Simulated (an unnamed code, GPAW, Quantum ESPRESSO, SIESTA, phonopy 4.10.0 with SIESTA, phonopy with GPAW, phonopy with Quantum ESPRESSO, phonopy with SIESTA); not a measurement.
# Ba3V (Fm-3m): modes at Γ in several programs, part 3 of 3

Is this structure of Ba3V (Fm-3m) stable at the zone centre, and do the programs agree?

Quantum ESPRESSO 7.5; DFT LDA, plane waves, GBRV ultrasoft pseudopotentials (first level; the others are named where they enter).

So far, highest optical zone-centre mode (no LO-TO term) (cm⁻¹): step 5 (force constants by phonopy, Quantum ESPRESSO LDA (own cell)) 84.0; step 7 (force constants by phonopy, GPAW LDA) 85.7; step 10 (force constants by phonopy, SIESTA PBEsol TZP) 186.

The structure was built from a prototype and need not be the compound's stable phase.

## Step 13: From forces to phonons, SIESTA PBEsol DZP

Level of this step: DFT PBEsol, numerical atomic orbitals (DZP), PseudoDojo norm-conserving pseudopotentials converted to PSML (phonopy 4.10.0 with SIESTA).

The input, phonons.py:

```python
import numpy as np
import phonopy

ph = phonopy.load('phonopy_disp.yaml', produce_fc=False, is_nac=False)
f = np.load('forces.npy')
ph.forces = f - f.mean(axis=1, keepdims=True)
ph.produce_force_constants()
ph.symmetrize_force_constants()
ph.run_qpoints([[0, 0, 0]])
print('THz', np.round(ph.qpoints.frequencies[0], 3))
ph.set_irreps([0, 0, 0], degeneracy_tolerance=0.05)
ph.show_irreps()
```

Run with:

```
python phonons.py
```

The program printed:

```text
THz [-0.    -0.    -0.     3.311  3.311  3.311  4.609  4.609  4.609  5.66
  5.66   5.66 ]

-------------------------------
  Irreducible representations
-------------------------------
q-point: [0. 0. 0.]
Point group: m-3m
Point group at q-point: m-3m

Original rotation matrices:

     1         2         3         4         5         6
 --------  --------  --------  --------  --------  --------
  1  0  0  -1  0  0   1  1  1  -1 -1 -1   0  1  0   0 -1  0
  0  1  0   0 -1  0   0  0 -1   0  0  1   1  0  0  -1  0  0
  0  0  1   0  0 -1  -1  0  0   1  0  0  -1 -1 -1   1  1  1

     7         8         9        10        11        12
 --------  --------  --------  --------  --------  --------
[...]
13        14        15        16        17        18
 --------  --------  --------  --------  --------  --------
[...]
37        38        39        40        41        42
[...]
43        44        45        46        47        48
[...]
Transformation matrix:

-0.500  0.000 -0.500
 0.000  0.500  0.500
 0.500  0.500  0.000

[...]
C4^2       sgh       C2        sgd       C3        S6
[...]
C2        sgd       C3        S6        C4        S4
[...]
C3        S6        C2        sgd       C3        S6
[...]
C4        S4        C3        S6        C4        S4
[...]
C3        S6        C2        sgd       C3        S6
 --------  --------  --------  --------  --------  --------
[...]
C2        sgd       C3        S6        C4        S4
 --------  --------  --------  --------  --------  --------
[...]
0  0 -1   0  0  1   0  0 -1   0  0  1   0  0 -1   0  0  1
  0 -1  0   0  1  0  -1  0  0   1  0  0   0  1  0   0 -1  0

Character table:

  1 (  -0.000): T1u
    ( 3,   0.0) ( 3, 180.0) ( 1,   0.0) ( 1, 180.0) ( 1, 180.0) ( 1,   0.0)
    ( 1,   0.0) ( 1, 180.0) ( 1, 180.0) ( 1,   0.0) ( 1, 180.0) ( 1,   0.0)
    ( 1, 180.0) ( 1,   0.0) ( 1, 180.0) ( 1,   0.0) ( 0,   0.0) ( 0,   0.0)
[...]
4 (   3.311): T1u
[...]
7 (   4.609): T2g
[...]
10 (   5.660): T1u
[...]
( 0,   0.0) ( 0,   0.0) ( 1, 180.0) ( 1,   0.0) ( 0,   0.0) ( 0,   0.0)
    ( 1, 180.0) ( 1,   0.0) ( 0,   0.0) ( 0,   0.0) ( 1,   0.0) ( 1, 180.0)
```

Numbers from this step:

* highest optical zone-centre mode (no LO-TO term): 188.8 cm⁻¹
* lowest optical zone-centre mode: 110.4 cm⁻¹

No LO-TO term; unit eigenvectors of the mass-weighted matrix. The modes at Γ (shares of kinetic energy by element, %):

| mode | frequency (cm⁻¹) | symmetry | V % | Ba % |
| --- | --- | --- | --- | --- |
| 1 | 0.0 | T1u | 11 | 89 |
| 2 | 0.0 | T1u | 11 | 89 |
| 3 | 0.0 | T1u | 11 | 89 |
| 4 | 110.4 | T1u | 21 | 79 |
| 5 | 110.4 | T1u | 21 | 79 |
| 6 | 110.4 | T1u | 21 | 79 |
| 7 | 153.8 | T2g | 0 | 100 |
| 8 | 153.8 | T2g | 0 | 100 |
| 9 | 153.8 | T2g | 0 | 100 |
| 10 | 188.8 | T1u | 68 | 32 |
| 11 | 188.8 | T1u | 68 | 32 |
| 12 | 188.8 | T1u | 68 | 32 |

The highest optical mode goes from 84 cm⁻¹ in the first level to 189 cm⁻¹ in the same cell, which was relaxed with LDA and not with PBEsol.

## Step 14: Side by side: Quantum ESPRESSO LDA GBRV ultrasoft 40 (own cell) and SIESTA PBEsol DZP

Worked out from the results:

```yaml
root_mean_square_difference: 85.69 cm⁻¹
largest_difference: 104.8 cm⁻¹
```

Optical modes, paired by symmetry label. Frequencies side by side, by row:

| q (reciprocal lattice) | mode | Quantum ESPRESSO LDA GBRV ultrasoft 40 (own cell) (cm⁻¹) | SIESTA PBEsol DZP (cm⁻¹) |
| --- | --- | --- | --- |
| 0 0 0 | 4 | 56.14 | 110.4 |
| 0 0 0 | 5 | 56.14 | 110.4 |
| 0 0 0 | 6 | 56.14 | 110.4 |
| 0 0 0 | 7 | 63.82 | 153.8 |
| 0 0 0 | 8 | 63.82 | 153.8 |
| 0 0 0 | 9 | 63.82 | 153.8 |
| 0 0 0 | 10 | 83.95 | 188.8 |
| 0 0 0 | 11 | 83.95 | 188.8 |
| 0 0 0 | 12 | 83.95 | 188.8 |

The largest difference on the solved modes is 104.8 cm⁻¹, 125 % of the first level's highest frequency, on a mode that goes from 84 to 189 cm⁻¹.

## Step 15: All levels side by side

Results are set side by side.

Optical modes at the zone centre, no LO-TO term. Levels:

| level | volume (Å³/atom) | highest (cm⁻¹) | median (cm⁻¹) | lowest optical (cm⁻¹) | imaginary modes |
| --- | --- | --- | --- | --- | --- |
| Quantum ESPRESSO LDA GBRV ultrasoft 40 (own cell) | 34.37 | 84 | 63.8 | 56.1 | 0 |
| GPAW LDA 500 | 34.37 | 85.7 | 65.6 | 59.2 | 0 |
| SIESTA PBEsol TZP | 34.37 | 186.4 | 152.7 | 116.4 | 0 |
| SIESTA PBEsol DZP | 34.37 | 188.8 | 153.8 | 110.4 | 0 |

The highest mode spans 84.0 to 188.8 cm⁻¹ over the rows.

## Step 16: Outcome

```
space group after relaxation                                                       : Fm-3m
highest and lowest optical mode, Quantum ESPRESSO LDA GBRV ultrasoft 40 (own cell) : 84 and 56 cm⁻¹
highest and lowest optical mode, GPAW LDA 500                                      : 86 and 59 cm⁻¹
highest and lowest optical mode, SIESTA PBEsol TZP                                 : 186 and 116 cm⁻¹
highest and lowest optical mode, SIESTA PBEsol DZP                                 : 189 and 110 cm⁻¹
highest optical zone-centre mode (no LO-TO term) (first level)                     : 84.0 cm⁻¹
```

In words: With Quantum ESPRESSO LDA the optical modes of Ba3V at the zone centre run from 56 to 84 cm⁻¹, so it is stable at Γ. In the first level's cell, GPAW LDA 500 misses Quantum ESPRESSO LDA GBRV ultrasoft 40 by 2.7 %, and SIESTA PBEsol TZP, the farthest, misses it by 102 % of its highest frequency (root mean square). Of the further levels SIESTA PBEsol TZP and SIESTA PBEsol DZP stand closest, 4.5 % apart by the same measure, nearer to each other than either is to the first. The levels ran on unlike k meshes (10×10×10 and 8×8×8), which enters the differences in a metal. No row of the table has an imaginary mode at the zone centre; other wavevectors were not solved. These are harmonic frequencies at zero temperature: anharmonic shifts and linewidths and thermal expansion are left out. Spin-orbit coupling is left out, which can matter for the heavy elements here. In a metal the frequencies hang on the k mesh and the smearing, most of all near Kohn anomalies. The runs are without spin polarisation, although the cell has an odd electron count or an open d or f shell, so a magnetic state was not tested. The unnamed code's run uses PAW files made for PBE under another functional. The structure is a hypothetical one, built on a prototype. The electrons are smeared by 0.1 eV in the forces, which acts like an electron temperature; in a metal or semimetal, modes can move by several per cent with it and with the k mesh.

[Host names and launcher messages were left out of these logs when they were recorded.]

[Logs are printed without paths, hosts, clocks, repeated set-up lines and the standing remarks that a program may print on its own settings, such as how far it seeks lower states.]

[Hosts, paths, dates, database ids (printed as entryN), source tags and the programs' standing remarks are cut or masked in the printed files.]
